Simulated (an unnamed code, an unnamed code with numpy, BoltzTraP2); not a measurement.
# Strain and the band edges of Ag3TeF (invented, antiperovskite type), part 2 of 2

What does a small strain do to the gap and valleys of Ag3TeF (invented, antiperovskite type)? The cell was relaxed beforehand at this level; its volume lies 54.9 % under that of the starting entry.

unnamed code; DFT PBEsol, scalar-relativistic, plane waves, PAW.

So far. Step 7 (Strained cell: along z, -0.5 %): The run ends at a pressure of 0.22 GPa. Step 8 (Strained cell: shear along [111], +0.5 %): The run ends at a pressure of 0.01 GPa.

## 9. Strained cell: shear along [111], -0.5 %

The opposite sign, so that central differences cancel the even orders.

The cell differs from the one that the last finished run ended in (α 89.4 → 90.6°, β 89.4 → 90.6°, γ 89.4 → 90.6°).

Contents of input.yaml:

```yaml
crystal:
  lattice:
    - [5.1538550481, -0.0257692752, -0.0257692752]
    - [-0.0257692752, 5.1538550481, -0.0257692752]
    - [-0.0257692752, -0.0257692752, 5.1538550481]
  atoms:
    - { symbol: F, position: [0.0, 0.0, 0.0] }
    - { symbol: Te, position: [0.5, 0.5, 0.5] }
    - { symbol: Ag, position: [0.5, 0.5, 0.0] }
    - { symbol: Ag, position: [0.5, 0.0, 0.5] }
    - { symbol: Ag, position: [0.0, 0.5, 0.5] }
kpoints:
  mp_grid: { grid: [4, 4, 4] }
hamiltonian:
  xc: pbesol
scf:
  occupations: { method: gaussian, width: 0.01 }
  n_extra_bands: 8
output:
  forces: true
  stress: true
  eigenvalues: true
  eigenstates:
    kpoints:
      - [0.0, 0.0, 0.0]
      - [0.0, 0.5, 0.5]
      - [0.5, 0.0, 0.5]
      - [0.5, 0.5, 0.0]
      - [0.0, 0.5, 0.5]
      - [0.5, 0.0, 0.5]
      - [0.5, 0.5, 0.0]
  write_potential: true
  volumetric_format: npy
```

Launch:

```sh
$ dft run input.yaml --threads 4 --pin off --max-ram 9216MiB --backend cpu --events-out ev --progress --plain --runs-dir out
```

Numbers of over 12 decimals in the logs are rounded to 6 here.

The program printed:

```text
[...]
Crystal: 5 atoms, lattice volume = 136.888 Å³
Basis set: ecut = 420 eV, 2673 PW (Γ), exchange–correlation on 72×72×72 points (8 copies of the dense FFT grid, shifted against one another)
Bands: 48, of which v1, the nominal top of the filled ones, is band 40 counted from 1 (39 counted from 0)
Symmetry: 12 space group operations
[...]
k-points: 13 of 64
[...]
k-point 0: bands = [... 36 lower, 3.3407, 5.9690, 5.9690, 5.9696, 7.6715, 8.3500, 8.3500, 13.1405, ... 4 higher]
  k-point 1: bands = [... 36 lower, 4.0035, 5.8622, 5.9776, 5.9805, 8.0252, 8.4381, 9.7491, 12.4403, ... 4 higher]
  k-point 2: bands = [... 36 lower, 4.4455, 5.7719, 5.9752, 5.9826, 8.1035, 8.5423, 11.6129, 11.7689, ... 4 higher]
  k-point 12: bands = [... 36 lower, 5.3249, 5.6950, 5.6975, 5.6975, 9.0486, 9.0486, 9.1378, 13.6018, ... 4 higher]
[key lines of the parts left out:]
SCF converged after 8 iterations
Free energy (F): -30265.406985 eV
Fermi energy:    6.925314 eV
P = ⅓ Tr σ = 0.0081 GPa (0.081 kbar)
```

Run time: 0.94 s. Hardware: 4 threads of AMD EPYC 9R45, shared host; peak memory 0.56 GiB; 3.2 s of CPU time.

From the run's Fermi level; bands 1 to 40 are filled. Levels at the listed points:

```csv
k1,k2,k3,band 38 (eV),band 39 (eV),band 40 (eV),band 41 (eV),band 42 (eV),band 43 (eV)
0,0,0,-0.9563,-0.9563,-0.9557,0.7462,1.425,1.425
0,0.5,0.5,-0.8891,-0.7479,-0.7463,1.116,1.52,4.733
0.5,0,0.5,-0.8891,-0.7479,-0.7463,1.116,1.52,4.733
0.5,0.5,0,-0.8891,-0.7479,-0.7463,1.116,1.52,4.733
0,0.5,0.5,-0.8891,-0.7479,-0.7463,1.116,1.52,4.733
0.5,0,0.5,-0.8891,-0.7479,-0.7463,1.116,1.52,4.733
0.5,0.5,0,-0.8891,-0.7479,-0.7463,1.116,1.52,4.733
```

The run ends at a pressure of 0.01 GPa.

## 10. Deformation potentials

Levels of different cells share no zero. Differences between bands need none; single edges are taken against the potential at the nuclei and a deep semicore band.

This step: DFT PBEsol, scalar-relativistic, plane waves, PAW (unnamed code with numpy post-processing).

This step gave:

```
bulk modulus                            : 40.9 GPa
conduction volume potential             : -6.262 eV, from the deepest semicore band
valence volume potential                : -0.814 eV, from the deepest semicore band
C11                                     : 109.9 GPa
C12                                     : 6.4 GPa
C44                                     : -6.5 GPa
effective acoustic potentials           : 6.26 eV, electrons, as the scattering model takes them: the volume part, with a shear part where a uniaxial potential or b and d were obtained; below cubic symmetry the r.m.s. over the strain directions that were run, each counted once
volume deformation potential of the gap : -5.449 eV, dE_gap/dlnV
pressure coefficient of the gap         : 133.1 meV/GPa
```

Central differences at +-0.005; hydro per unit volume strain; trig: xy = yz = xz; mean over a degenerate set; potential at the nuclei: smooth potential under a Gaussian of 0.2 Å, mean over atoms; neither reference gives absolute potentials. Deformation, by row:

```csv
strain,band,point,kx (Å⁻¹),ky (Å⁻¹),kz (Å⁻¹),"dE/d(strain), from the electrostatic potential at the nuclei (eV)",the same from the deepest semicore band (eV),lowest branch less the mean (eV),highest branch less the mean (eV)
hydro,conduction,Γ,0,0,0,-6.127,-6.262,-,-
hydro,conduction,M,0,-0.61,-0.61,-3.924,-4.06,-,-
hydro,valence,M,0,-0.61,-0.61,-0.678,-0.814,0,0
zz,conduction,Γ,0,0,0,-6.129,-7.479,-,-
zz,conduction,M,0,-0.61,-0.61,-2.532,-3.882,-,-
zz,conduction,M,-0.61,-0.61,0,-6.709,-8.059,-,-
zz,valence,M,0,-0.61,-0.61,-0.434,-1.784,-0.528,0.528
zz,valence,M,-0.61,-0.61,0,-1.129,-2.479,0,0
trig,conduction,Γ,0,0,0,-0.001,-0.001,-,-
trig,conduction,M,0,-0.61,-0.61,-0.003,-0.003,-,-
trig,valence,M,0,-0.61,-0.61,-0.002,-0.002,-0.111,0.111
```

One per cent more volume, by uniform scaling, moves the gap of 1.48 eV by -54 meV.

## 11. What came out

| Property | Result |
| --- | --- |
| bulk modulus | 40.9 GPa |
| conduction volume potential | -6.262 eV, from the deepest semicore band |
| valence volume potential | -0.814 eV, from the deepest semicore band |
| C11 | 109.9 GPa |
| C12 | 6.4 GPa |
| C44 | -6.5 GPa |
| effective acoustic potentials | 6.26 eV, electrons, as the scattering model takes them: the volume part, with a shear part where a uniaxial potential or b and d were obtained; below cubic symmetry the r.m.s. over the strain directions that were run, each counted once |
| volume deformation potential of the gap | -5.449 eV, dE_gap/dlnV |
| pressure coefficient of the gap | 133.1 meV/GPa |

What this shows: The gap changes by -5.45 eV per unit of uniform volume strain, and by 133 meV per GPa of hydrostatic pressure. Uniform shrinking of the cell opens the gap. Differences between bands need no reference. Shifts of a single edge depend on the reference, and neither one used here is absolute. Spin–orbit coupling is left out, which can shift and split bands of the heavier elements. The structure was built on a prototype and is not known to exist; its stability against other structures was not tested. A zone-centre mode is imaginary: this structure is unstable and would distort. An elastic constant combination is negative: this structure is mechanically unstable. Heavy hole masses rest on level differences of a few meV, which the changing plane-wave count disturbs at this cutoff; they can be off by a quarter.

[Launcher and loader lines and one remark on files are left out of these logs.]

[Logs are printed without paths, hosts, clocks, repeated set-up lines and the standing remarks that a program may print on its own settings, such as how far it seeks lower states.]

[Hosts, paths, dates, database ids (printed as entryN), source tags and the programs' standing remarks are cut or masked in the printed files.]
